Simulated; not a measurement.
Computed results, one entry a study.

```
Effective band structure of Ce3NO2 (O on 67 % of the N sites, one arrangement)
1.0
     2.49153   -2.49153   -4.98305
     2.49153    4.98305    2.49153
     2.49153   -2.49153    4.98305
Ce O N
6 4 2
Direct
  0.66534 0.33101 0.99626
  0.50133 0.00232 0.50374
  0.83634 0.66667 0.50176
  0.00099 0.00232 0.99626
  0.33032 0.66667 0.99824
  0.16567 0.33101 0.50374
  0.75338 0.00676 0.25000
  0.58333 0.66667 0.75000
  0.08333 0.66667 0.25000
  0.41329 0.32657 0.25000
  0.91740 0.33481 0.75000
  0.24926 0.99853 0.75000
# method: DFT, PBEsol+U, plane-wave PAW, default files, scalar-relativistic
# program: unnamed code
# settings of one run: cutoff 420 eV, 6×6×6 k-mesh, Fermi-Dirac occupations, smearing width 0.05 eV, collinear spin, photon energies (21.2, 60, 1486.7, 5414.7) eV, gaussian fwhm 0.45 eV, lorentzian fwhm at zero 0.2 eV, sample temperature 300 K, light unpolarised, analyser angle 54.7 deg from the beam (unpolarised) or the polarisation (linear), emission gaussian fwhm 0.3 eV, DOS method Gaussian, spectral half width 0.2 eV, supercell matrix ([-2, 0, 1], [1, 0, 1], [0, 2, -1]), paw, starting moments 1 1 1 1 1 1 0 0 0 0 0 0 μB
# cost: 3 runs, 43 min in all on 8 threads of Arm Neoverse N1, shared host (the runs of this entry)
# notes: The structure was built from a prototype and need not be the compound’s stable phase. In doubt: a part-filled 4f shell, where there is one, can sit in one of many states, so energies may not be the lowest and differences between runs may mislead; derivatives with an open 4f shell can jump between states, which bears on forces and vibrations. The run is spin-polarised, with a total moment of 5.88 μB a cell (absolute 6.17). The program’s warnings: filled band counts differ across k points, given moment on shells and gradients without spin orbit. At 1486.7 eV the valence spectrum has its highest listed peaks within 13 eV at 1.9 eV (Ce 4f), 5.3 eV (Ce 5d) and 12.4 eV (N 2s), and the deeper Ce 5p line at 16.9 eV is higher still (without the spin–orbit splitting that a measurement shows). [rest of the remark cut]
# least gap of the main run, on its meshes and path: under 0.05 eV or none
# weight of the stored levels near the edges (6 eV each way at most) held by levels of under half a state: 47 %, in 25.6 levels a point
# strongest listed peak within 13 eV of the zero, at 1486.7 eV: 1.9 eV binding, mostly Ce 4f
# strongest listed peak within 13 eV of the zero, at 21.2 eV: 5.3 eV binding, mostly O 2p
# Ce 4f centre of the filled part: -2.35 eV (1.1 states an atom)
```

[Logs are printed without paths, hosts, clocks, repeated set-up lines and the standing remarks that a program may print on its own settings, such as how far it seeks lower states.]

[Hosts, paths, dates, database ids (printed as entryN), source tags and the programs' standing remarks are cut or masked in the printed files.]

[Maps of the electrostatic potential energy from the program leave out the sawtooth potential of an applied field or a dipole correction, so their vacuum need not be flat; work functions include it.]
